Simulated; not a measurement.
**Rb3N (model cell, started as BiF3 type): following an unstable mode**

Which phase does Rb3N (model cell, started as BiF3 type) fall into along its unstable mode, and how much energy does it gain?

Program: an electronic-structure code. Level of theory: DFT PBEsol, scalar-relativistic, plane waves, PAW. Results are calculated unless marked as measured.

The structure was built from a prototype and need not be the compound's stable phase.

### Step 1. The starting structure

The structure is cubic, space group Fm-3m (No. 225). Conventional cell: a = 7.569 Å, b = 7.569 Å, c = 7.569 Å, α = 90.00°, β = 90.00°, γ = 90.00°. N has 14 Rb at 3.28 to 3.78 Å nearest. Rb has 4 Rb at 3.28 Å and 4 N at 3.28 Å nearest. Nearest to Rb lie 8 Rb at 3.28 Å and 6 N at 3.78 Å. Farther neighbours and most contacts between anions are not listed.

### Step 2. Phonons on a q mesh

The cell comes from relaxations at this level that are not shown. Stability and thermal properties need the whole zone. Linear response on a 2×2×2 q mesh gives force constants as far as a supercell of that size would.

input.yaml

```yaml
crystal:
  lattice:
    - [0.0, 3.7842650156, 3.7842650156]
    - [3.7842650156, 0.0, 3.7842650156]
    - [3.7842650156, 3.7842650156, 0.0]
  atoms:
    - { symbol: "N", position: [0.0, 0.0, 0.0] }
    - { symbol: Rb, position: [0.25, 0.25, 0.25] }
    - { symbol: Rb, position: [0.75, 0.75, 0.75] }
    - { symbol: Rb, position: [0.5, 0.5, 0.5] }
kpoints:
  mp_grid: { grid: [8, 8, 8] }
hamiltonian:
  xc: pbesol
scf:
  occupations: { method: methfessel_paxton, width: 0.15 }
output:
  eigenvalues: true
phonons:
  method: dfpt
  qmesh: [2, 2, 2]
  temperatures: { t_max: 1000, t_step: 50 }
  qpath:
    path:
      - [[0.0, 0.0, 0.0], [0.5, 0.0, 0.5], [0.625, 0.25, 0.625]]
      - [[0.375, 0.375, 0.75], [0.0, 0.0, 0.0], [0.5, 0.5, 0.5], [0.5, 0.25, 0.75], [0.5, 0.0, 0.5]]
    npoints: 10
```

Started as:

```console
$ dft run input.yaml --threads 4 --pin off --max-ram 7168MiB --backend cpu --events-out ev --progress --plain --runs-dir out
```

Numbers of over 12 decimals in the logs are rounded to 6 here.

The log of the run:

```text
Warning: phonons: the dynamical matrix that this run interpolates holds no multipole term above the dipole-dipole one, and a site of this crystal is no centre of inversion, so its interpolated transverse optical and acoustic branches and sound speeds can stay off near Gamma, and the density of states and the thermodynamics with them. What a run solves at a wave vector of phonons.qpoints, Gamma apart, where the deck admits one, is free of this, and under fd what a larger phonons.supercell samples
Engine: dft, x86_64-unknown-linux-gnu
Pseudopotentials: kind: paw
Pseudopotential: N, paw, valence charge 5, recommended cutoff 420 eV (normal), N.paw
Pseudopotential: Rb, paw, valence charge 9, recommended cutoff 420 eV (normal), Rb.paw
Functional definition: PBEsol
  exchange = pbesol_x
  correlation = pbesol_c
Crystal: 4 atoms, lattice volume = 108.386 Å³
Basis set: ecut = 420 eV, 2085 PW (Γ), exchange–correlation on 72×72×72 points (8 copies of the dense FFT grid, shifted against one another)
Bands: 20, of which v1, the nominal top of the filled ones, is band 16 counted from 1 (15 counted from 0)
Symmetry: 48 space group operations
k-points: 29 of 512
Non-local potential: N, projectors of the file, l = 0: 2, l = 1: 2, l = 2: 1
Non-local potential: Rb, projectors of the file, l = 0: 3, l = 1: 2, l = 2: 2
PAW form: soft (Blöchl's): semilocal exchange-correlation on the pseudo side does not see the compensation charge
PAW frozen core: N, regenerated for the run's functional, and the local potential with it (the file was generated under x = pbe(κ = 0.804, μ = 0.219515), c = pbe(β = 0.066725))
PAW frozen core: Rb, regenerated for the run's functional, and the local potential with it (the file was generated under x = pbe(κ = 0.804, μ = 0.219515), c = pbe(β = 0.066725))
PAW one-centre angular grid: N, 110 points (default); XC on 64 Gauss nodes
PAW one-centre angular grid: Rb, 110 points (default); XC on 64 Gauss nodes
Initial density: superposition of atomic densities (neutral atoms: chi_scale 0, normalization atom), corrected by the library's trained network
Initial wavefunctions: pseudopotential atomic-orbital guess
Functional: x = pbesol(κ = 0.804, μ = 0.123457), c = pbesol(β = 0.046)
SCF iter   1: F=—  HF=-10026.298279 eV  |F-HF|=—  |Δ(HF+E_count)|=         —  Δρ=1.60e-2  dr2=4.90e-1  ethr=1.77e-3  ⟨swp⟩=8.4  Hψ=3127  notcnv=0
preconditioner: auto → Kerker (q_TF=auto, 2.226 Å⁻¹)  [metal: Δε(μ)=0.064 eV  Ē_g=12.248 eV  σ=0.150 eV  W_gap=0.33  n_scr=14 (ndim 8)  ℏωp=18.2 eV  f_vac=0.000  D(μ)=0.61/eV (n_scr^D=0)]
SCF iter   2: F=—  HF=-10026.255980 eV  |F-HF|=—  |Δ(HF+E_count)|=   4.23e-2  S|Δr|=    0.00e0  Δρ=1.06e-2  dr2=1.52e-1  ethr=1.53e-3  ⟨swp⟩=2.0  Hψ=1020  notcnv=0
preconditioner: auto → none  [insulator: Δε(μ)=0.129 eV  Ē_g=12.311 eV  σ=0.150 eV  W_gap=0.51  n_scr=14 (ndim 8)  ℏωp=18.2 eV  f_vac=0.000  D(μ)=0.89/eV (n_scr^D=0)  ε∞_Penn≈3.2]
SCF iter   3: F=—  HF=-10026.232218 eV  |F-HF|=—  |Δ(HF+E_count)|=   2.38e-2  S|Δr|=    0.00e0  Δρ=1.18e-3  dr2=2.32e-3  ethr=4.75e-4  ⟨swp⟩=2.0  Hψ=682  notcnv=0
SCF iter   4: F=—  HF=-10026.231595 eV  |F-HF|=—  |Δ(HF+E_count)|=   6.23e-4  S|Δr|=    0.00e0  Δρ=3.39e-4  dr2=9.20e-5  ethr=7.24e-6  ⟨swp⟩=2.1  Hψ=920  notcnv=0
SCF iter   5: F=—  HF=-10026.231614 eV  |F-HF|=—  |Δ(HF+E_count)|=   1.86e-5  S|Δr|=    0.00e0  Δρ=7.22e-5  dr2=8.48e-6  ethr=2.88e-7  ⟨swp⟩=2.0  Hψ=1032  notcnv=0
SCF iter   6: F=—  HF=-10026.231620 eV  |F-HF|=—  |Δ(HF+E_count)|=   6.11e-6  S|Δr|=    0.00e0  Δρ=2.49e-5  dr2=3.74e-7  ethr=2.65e-8  ⟨swp⟩=2.0  Hψ=872  notcnv=0
SCF iter   7: F=—  HF=-10026.231617 eV  |F-HF|=—  |Δ(HF+E_count)|=   2.64e-6  S|Δr|=    0.00e0  Δρ=6.93e-6  dr2=4.69e-8  ethr=1.17e-9  ⟨swp⟩=2.2  Hψ=965  notcnv=0
SCF iter   8: F=—  HF=-10026.231617 eV  |F-HF|=—  |Δ(HF+E_count)|=   1.56e-8  S|Δr|=    0.00e0  Δρ=1.61e-6  dr2=2.65e-9  ethr=1.46e-10  ⟨swp⟩=2.0  Hψ=1022  notcnv=0
SCF iter   9: F=—  HF=-10026.231617 eV  |F-HF|=—  |Δ(HF+E_count)|=  8.84e-10  S|Δr|=    0.00e0  Δρ=1.48e-7  dr2=2.17e-11  ethr=8.30e-12  ⟨swp⟩=2.3  Hψ=932  notcnv=0
SCF iter  10: F=-10026.231617 eV  HF=-10026.231617 eV  |F-HF|=3.64e-12  |Δ(HF+E_count)|=  7.28e-12  S|Δr|=    0.00e0  Δρ=8.48e-9  dr2=1.08e-13  ethr=1.00e-12  ⟨swp⟩=6.7  Hψ=3061  notcnv=0
the search or the solves at the SCF's close seem to have found levels that the self-consistency loop had missed (the run counts 1). By its estimate they hold under 1e-12 electrons; where the run keeps them, the occupations were computed again with them
SCF 1 converged in 10 iterations: F = -10026.231617 eV  dr2 = 1.08e-13
  greatest PAW one-centre occupation: 0.974 electrons in one spin orbital (limit 2), on the Rb atom at site 2 (counted from 0), in its partial waves of l = 0
Initial density: read from a saved state, or passed on in memory by an earlier SCF of this step, an earlier step, the calling program or the single point that the run made first
[...]
eigensolver tolerance schedule: the retry pair's looser diagonalisation over-reported the residual by 342268.41 of it (diagonalisation noise at an unbounded share of the residual, at the tolerance the schedule requests for it); recorded, not acted on — ethr = c·dr2/N_el stays at c = 1.0e-1
preconditioner: auto → Kerker (q_TF=auto, 2.226 Å⁻¹)  [metal: Δε(μ)=0.056 eV  Ē_g=12.297 eV  σ=0.150 eV  W_gap=0.30  n_scr=14 (ndim 8)  ℏωp=18.2 eV  f_vac=0.000  D(μ)=0.83/eV (n_scr^D=0)]
[...]
SCF 2 converged in 9 iterations: F = -10026.231617 eV  dr2 = 5.54e-12
k-points: 59 of 512 (irreducible under 8 space group operations, time reversal used)
[...]
SCF iter   1: F=—  HF=-10026.234427 eV  |F-HF|=—  |Δ(HF+E_count)|=         —  Δρ=1.61e-4  dr2=6.09e-5  ethr=3.79e-6  ⟨swp⟩=3.4  Hψ=8565  notcnv=0  defer=113
preconditioner: auto → none  [insulator: Δε(μ)=0.005 eV  Ē_g=12.296 eV  n_scr=14 (ndim 8)  ℏωp=18.2 eV  f_vac=0.000  ε∞_Penn≈3.2]
SCF iter   2: F=—  HF=-10026.234467 eV  |F-HF|=—  |Δ(HF+E_count)|=   4.05e-5  Δρ=4.57e-4  dr2=3.72e-4  ethr=1.90e-7  ⟨swp⟩=2.2  Hψ=1561  notcnv=0  defer=94
SCF iter   3: F=—  HF=-10026.234418 eV  |F-HF|=—  |Δ(HF+E_count)|=   4.87e-5  Δρ=9.24e-6  dr2=1.76e-7  ethr=1.90e-7  ⟨swp⟩=2.0  Hψ=1416  notcnv=0  defer=59
SCF iter   4: F=—  HF=-10026.234418 eV  |F-HF|=—  |Δ(HF+E_count)|=   8.83e-8  Δρ=1.93e-6  dr2=3.63e-9  ethr=5.49e-10  ⟨swp⟩=2.1  Hψ=1979  notcnv=0  defer=11
SCF iter   5: F=—  HF=-10026.234418 eV  |F-HF|=—  |Δ(HF+E_count)|=  3.44e-10  Δρ=7.05e-7  dr2=6.23e-10  ethr=1.13e-11  ⟨swp⟩=2.2  Hψ=2062  notcnv=0  defer=11
[...]
SCF iter   3: F=—  HF=-10026.231997 eV  |F-HF|=—  |Δ(HF+E_count)|=   1.56e-6  Δρ=6.07e-5  dr2=2.45e-6  ethr=1.41e-8
SCF iter   4: F=-10026.231997 eV  HF=-10026.231997 eV  |F-HF|=2.81e-8  |Δ(HF+E_count)|=   3.98e-7  Δρ=8.04e-6  dr2=2.07e-8  ethr=7.64e-9
SCF 1 converged in 4 iterations: F = -10026.231997 eV  dr2 = 2.07e-8
DFPT response loops at Γ: preconditioner auto → Resta (q_TF=auto, 2.226 Å⁻¹)  ε∞=35.5 (no band partly filled); β = 1.00, the filter's whole step (`scf.mixing.beta` (0.50) is not read by the response loops at its default; to damp them type it under 1.00, their step now; it binds the ground state too); Broyden in place of MSR1
NSCF: frozen V_eff on 29 k-points
NSCF: frozen V_eff on 59 k-points
DFPT response loops at q = (0, 0, 0) (fractional): preconditioner auto → Kerker (q_TF=auto, 2.226 Å⁻¹) (partly filled bands, converged f_vac=0.000); β = 1.00, the filter's whole step (`scf.mixing.beta` (0.50) is not read by the response loops under this deck's `scf.mixing.preconditioner`; to damp them name `kerker` or `kerker_dos`, under which they read `scf.mixing.beta`, and type it under 1.00, their step now; both keys bind the ground state too); Broyden in place of MSR1
NSCF: frozen V_eff on 300 k-points
DFPT response loops at q = (0, 0, -0.5) (fractional): mixed as the last ones told, above
NSCF: frozen V_eff on 190 k-points
DFPT response loops at q = (0, -0.5, -0.5) (fractional): mixed as the last ones told, above
SCF converged after 10 iterations
Stability not checked: this state was not tested for a lower state beside it, because cold or Methfessel-Paxton smearing, or corrected tetrahedra, fill the levels in a way that the test cannot read (fill_not_monotonic; see scf.lower_state_search)
Free energy (F): -10026.231617 eV
Harris-Foulkes:  -10026.231617 eV  (|F-HF|=3.64e-12)
Internal energy: -10026.240963 eV  (E = F + TS)
E sigma→0 (E₀):  -10026.233954 eV
Entropy (-TS):   0.009346 eV (2.337 meV/atom)
Fermi energy:    7.473029 eV
Step filling:    the computed levels leave a gap of 0.0046 eV = 0.0 smearing widths at the electron count; against every level under it full and every level over it empty, smearing changes F+E_penalty+E_count by +2.809 meV and its σ→0 estimate by +0.473 meV
--- Per-component energies (eV) ---
  E_band       = -183.878068
  E_kinetic    = 702.070262
  E_local      = -1577.375172  (includes V_loc(G=0)·N_el)
  E_nonlocal   = 570.298733
  E_hartree    = 368.562134
  E_xc         = -447.044403
  E_vxc        = -484.664147  (∫ρ·V_xc dr)
  E_paw        = -7828.547248  (= ΣΔE_a)
  E_vpaw       = -131.332081  (= ΣTr[D̂ρ^β])
  E_aug_tail   = 0.000077  (compensation charges beyond the density's cutoff)
  E_ewald      = -1814.604456
  E_core_change = 0.399111  (= ΣΔE_core)
  E_smearing   = 0.009346  (= −TS)
  E_closure    = -0.000000  (closes the sum)
  Σ components = -10026.231617   (vs F -10026.231617, Δ=0.00e0)
--- Band table (eV; the first three rows and the last of 29) ---
  k-point 0: bands = [... 12 lower, -3.1507, 7.1015, 7.1015, 7.1015, 7.4782, 8.8577, 8.8577, 11.7513]
  k-point 1: bands = [... 12 lower, -3.0896, 6.7625, 7.0641, 7.0641, 8.1038, 9.1034, 9.1034, 11.3964]
  k-point 2: bands = [... 12 lower, -2.9972, 6.6221, 7.0150, 7.0150, 9.0081, 9.7314, 9.7314, 10.7696]
  k-point 28: bands = [... 12 lower, -2.8859, 6.9775, 6.9775, 7.2984, 9.7949, 9.9423, 9.9423, 10.2637]
--- Phonons (Γ-DFPT): 3 representative perturbations + reference (Σ response iterations 9) ---
  ASR residual: 2.308e-5 → 0.000e0 eV/Å²; symmetrization residual: 7.669e-7 eV/Å²
  ASR residual per site (eV/Å²): 4.36e-6 5.95e-6 5.95e-6 2.31e-5
  Γ frequencies (cm⁻¹): -85.39 -85.39 -85.39 0.00 0.00 0.00 88.58 88.58 88.58 107.09 107.09 107.09
  Unit cell's response to a homogeneous field: 3 representative field directions (Σ response iterations 12)
  ε∞ (high-frequency dielectric tensor):
        9.262739     0.000000     0.000000
        0.000000     9.262739     0.000000
        0.000000     0.000000     9.262739
  ε⁰ (static dielectric tensor): not given — the deck does not say what the cell's rigid motions are, and on a molecule in a box or a wire the rigid rotations would enter the sum over the modes at Γ. For a crystal or a slab, whose only rigid motions are the translations, set phonons.rigid_motions: translations.
  Born effective charges Z* (e; rows j = field, columns β = displacement):
    site 0:
        -2.78204   -0.00000   -0.00000
         0.00000   -2.78204   -0.00000
         0.00000    0.00000   -2.78204
    site 1:
         0.80642    0.00000    0.00000
        -0.00000    0.80642   -0.00000
        -0.00000    0.00000    0.80642
    site 2:
         0.80642    0.00000    0.00000
        -0.00000    0.80642    0.00000
         0.00000   -0.00000    0.80642
    site 3:
         1.16920   -0.00000    0.00000
         0.00000    1.16920    0.00000
        -0.00000   -0.00000    1.16920
  Z* charge neutrality: 3.356e-3 e pre-enforcement
  solved inside a basis spanned on the 8×8×8 k-mesh, on 10×10×10 k-points transformed towards the longest dipole: ε∞ is read to err by 3.1e-2, Z* by 1.3e-2 e; Z* is corrected for what the basis lacks
  optical modes at Γ without the LO–TO term, one row a degenerate level:
      ω (cm⁻¹)  modes    IR ((D/Å)²/amu)
        -85.39      3            38.8647
         88.58      3             0.0000
        107.09      3             1.5398
  optical modes at Γ + LO–TO along q̂ = [1.0000, 0.0000, 0.0000]:
      ω (cm⁻¹)  modes    IR ((D/Å)²/amu)
        -85.39      2            25.9098
         88.58      3             0.0000
         98.53      1             1.0541
        107.09      2             1.0266
        151.93      1            12.4141
  optical modes at Γ + LO–TO along q̂ = [0.0000, 1.0000, 0.0000]:
      ω (cm⁻¹)  modes    IR ((D/Å)²/amu)
        -85.39      2            25.9098
         88.58      3             0.0000
         98.53      1             1.0541
        107.09      2             1.0266
        151.93      1            12.4141
  optical modes at Γ + LO–TO along q̂ = [0.0000, 0.0000, 1.0000]:
      ω (cm⁻¹)  modes    IR ((D/Å)²/amu)
        -85.39      2            25.9098
         88.58      3             0.0000
         98.53      1             1.0541
        107.09      2             1.0266
        151.93      1            12.4141
--- Phonons (arbitrary-q DFPT): 3 irreducible q on the 2×2×2 mesh ---
  q = [0.0000, 0.0000, 0.0000] (star 1, of the zone-centre solve; hermiticity 8.11e-7, symmetrization 4.82e-14): -85.39 -85.39 -85.39 0.00 0.00 0.00 88.58 88.58 88.58 107.09 107.09 107.09
  q = [0.0000, 0.0000, -0.5000] (star 4, 3 solved perturbations on 150 of 512 k-point pairs; hermiticity 2.34e-5, symmetrization 1.23e-5): -57.26 -57.26 -30.11 -30.11 20.60 49.28 81.88 81.88 114.92 114.92 120.60 177.60
  q = [0.0000, -0.5000, -0.5000] (star 3, 6 solved perturbations in 462 linear systems a pass and spin channel, the states on 95 of 512 k-point pairs; hermiticity 1.16e-6, symmetrization 1.44e-7): -90.12 -90.12 -38.36 -38.36 27.67 52.19 62.18 62.18 103.28 135.43 135.43 178.13
  sum rule: each row above includes the acoustic sum rule's correction from the zone centre's row sums; it moved no ω² by more than (0.29 cm⁻¹)²
  mesh force constants: q→R imaginary residual 3.41e-17; ASR residual 2.308e-5 → 0.000e0 eV/Å²; symmetrization residual 1.776e-15 eV/Å²
  interpolated dispersion: 63 rows × 12 modes
  density of states and harmonic sums: on the 14×14×14 q-mesh, interpolated from the force constants of a 2×2×2 supercell (with the dipole–dipole term)
  largest difference from the sums on the solved wave vectors: F 3.04e-2 eV, S 4.73e-5 and C_V 1.70e-5 eV/K
  zero-point energy: 0.046937 eV/cell   skipped modes (ω ≤ 0): 423, of them read as no rigid motion or as one in doubt: 420 (4.052e0 modes/cell left out, lowest -90.12 cm⁻¹)   left out of the sums: 3.38e-1 of the cell's modes: C_V's classical limit lies that fraction below 3 k_B per atom; for a crystal, a wire or a layer, F and S can be off by more, and a phonons.interpolated_qmesh denser along its periods is the remedy for the sampling
```

Elapsed: 50 s, on 4 threads of Intel Xeon 6975P-C (Granite Rapids), shared host; peak memory 1.2 GiB.

In the SCF lines HF is the Harris–Foulkes energy and dr2 the Hartree energy of the density residual, in eV; the loop may stop once dr2 is under the threshold and the program's other checks hold. Hψ counts applications of the Hamiltonian.

This step gave:

- volume per atom: 27.10 Å³
- gap on the k-mesh: 0 eV
- sum-rule residual before enforcement: 2.31e-5 eV/Å²
- miss of the charge sum rule: 0.003356 e
- estimated error of the dielectric tensor: 0.03128
- estimated error of the Born charges: 0.01272 e
- lowest frequency on the path: -90.12 cm⁻¹
- point group: m-3m
- highest frequency on the path or at a solved wavevector: 178.1 cm⁻¹
- highest optical mode at the zone centre (no LO-TO term): 107.1 cm⁻¹
- lowest optical zone-centre mode: -85.39 cm⁻¹
- mean high-frequency dielectric constant: 9.263
- largest Born charge (third of the trace): -2.782 e
- top of the zone-centre spectrum with the field: 151.9 cm⁻¹
- lowest mode on the q mesh (acoustic modes at Γ apart): -90.12 cm⁻¹

Frequencies (cm⁻¹) solved at each irreducible wavevector; negative means imaginary. Frequencies by wavevector, by row:

| q in reciprocal lattice units | star | mode 1 | mode 2 | mode 3 | mode 4 | mode 10 | mode 11 | mode 12 |
| --- | --- | --- | --- | --- | --- | --- | --- | --- |
| 0 0 0 | 1 | -85.4 | -85.4 | -85.4 | 0 | 107.1 | 107.1 | 107.1 |
| 0 0 -0.5 | 4 | -57.3 | -57.3 | -30.1 | -30.1 | 114.9 | 120.6 | 177.6 |
| 0 -0.5 -0.5 | 3 | -90.1 | -90.1 | -38.4 | -38.4 | 135.4 | 135.4 | 178.1 |

Interpolated from a 2×2×2 q mesh. Phonon branches along the path, in cm⁻¹:

| point | branch 1 | branch 2 | branch 3 | branch 4 | branch 9 | branch 10 | branch 11 | branch 12 |
| --- | --- | --- | --- | --- | --- | --- | --- | --- |
| Γ | -85 | -85 | 0 | 0 | 98 | 107 | 107 | 152 |
| halfway | -83 | -83 | -30 | -30 | 103 | 126 | 126 | 165 |
| X | -90 | -90 | -38 | -38 | 103 | 135 | 135 | 178 |
| halfway | -88 | -78 | -38 | -34 | 105 | 134 | 136 | 173 |
| U | -81 | -47 | -35 | -26 | 112 | 131 | 136 | 159 |
| jump to K | -81 | -47 | -35 | -26 | 112 | 131 | 136 | 159 |
| halfway | -66 | -65 | -30 | -18 | 111 | 116 | 126 | 160 |
| Γ | -85 | -85 | 0 | 0 | 98 | 107 | 107 | 152 |
| halfway | -72 | -72 | -19 | -19 | 112 | 112 | 112 | 166 |
| L | -57 | -57 | -30 | -30 | 115 | 115 | 121 | 178 |
| halfway | -70 | -43 | -32 | -30 | 117 | 125 | 130 | 159 |
| W | -78 | -38 | -38 | -34 | 109 | 131 | 145 | 145 |
| halfway | -84 | -68 | -36 | -28 | 106 | 134 | 136 | 168 |
| X | -90 | -90 | -38 | -38 | 103 | 135 | 135 | 178 |

Symmetry leaves 3 wavevectors to solve. The lowest mode among them, the acoustic zeros apart, lies at q = (0, -0.5, -0.5) and is imaginary, 90.1i cm⁻¹, so the energy falls along it.

### Step 3. The mode frozen in, largest atomic shift 0 Å

The mode followed lies at Γ with frequency 85.4i cm⁻¹ and is 3-fold degenerate, one of the unstable modes though not the softest. At small amplitude the distorted cell has space group no. 160 by a symmetry search on the positions. The undistorted cell that holds it gives the zero of energy on the same k mesh.

input.yaml, the sections that differ from step 2:

```yaml
output:
  forces: true
  stress: true
  eigenvalues: true
# crystal, kpoints, hamiltonian, scf: as in step 2
# phonons: removed
```

The log of the run:

```text
[...]
Crystal: 4 atoms, lattice volume = 108.386 Å³
Basis set: ecut = 420 eV, 2085 PW (Γ), exchange–correlation on 72×72×72 points (8 copies of the dense FFT grid, shifted against one another)
Bands: 20, of which v1, the nominal top of the filled ones, is band 16 counted from 1 (15 counted from 0)
Symmetry: 48 space group operations
[...]
k-points: 29 of 512
[...]
P = ⅓ Tr σ = -0.0093 GPa (-0.093 kbar)
--- Band table (eV; the first three rows and the last of 29) ---
  k-point 0: bands = [... 12 lower, -3.1507, 7.1015, 7.1015, 7.1015, 7.4782, 8.8577, 8.8577, 11.7514]
  k-point 1: bands = [... 12 lower, -3.0896, 6.7625, 7.0641, 7.0641, 8.1038, 9.1034, 9.1034, 11.3964]
  k-point 2: bands = [... 12 lower, -2.9972, 6.6221, 7.0150, 7.0150, 9.0081, 9.7314, 9.7314, 10.7696]
  k-point 28: bands = [... 12 lower, -2.8859, 6.9775, 6.9775, 7.2984, 9.7949, 9.9424, 9.9424, 10.2637]
[key lines of the parts left out:]
SCF converged after 7 iterations
Free energy (F): -10026.231617 eV
Fermi energy:    7.473025 eV
```

The job ended after 0.73 s (4 threads; peak memory 0.44 GiB).

This step gave:

```
pressure                         : -0.009275 GPa
energy from the undistorted cell : 0 meV/atom
```

The run ends at a pressure of -0.01 GPa.

(Part 1 of 3 ends here.)

[Logs are printed without paths, hosts, clocks, repeated set-up lines and the standing remarks that a program may print on its own settings, such as how far it seeks lower states.]

[Hosts, paths, dates, database ids (printed as entryN), source tags and the programs' standing remarks are cut or masked in the printed files.]
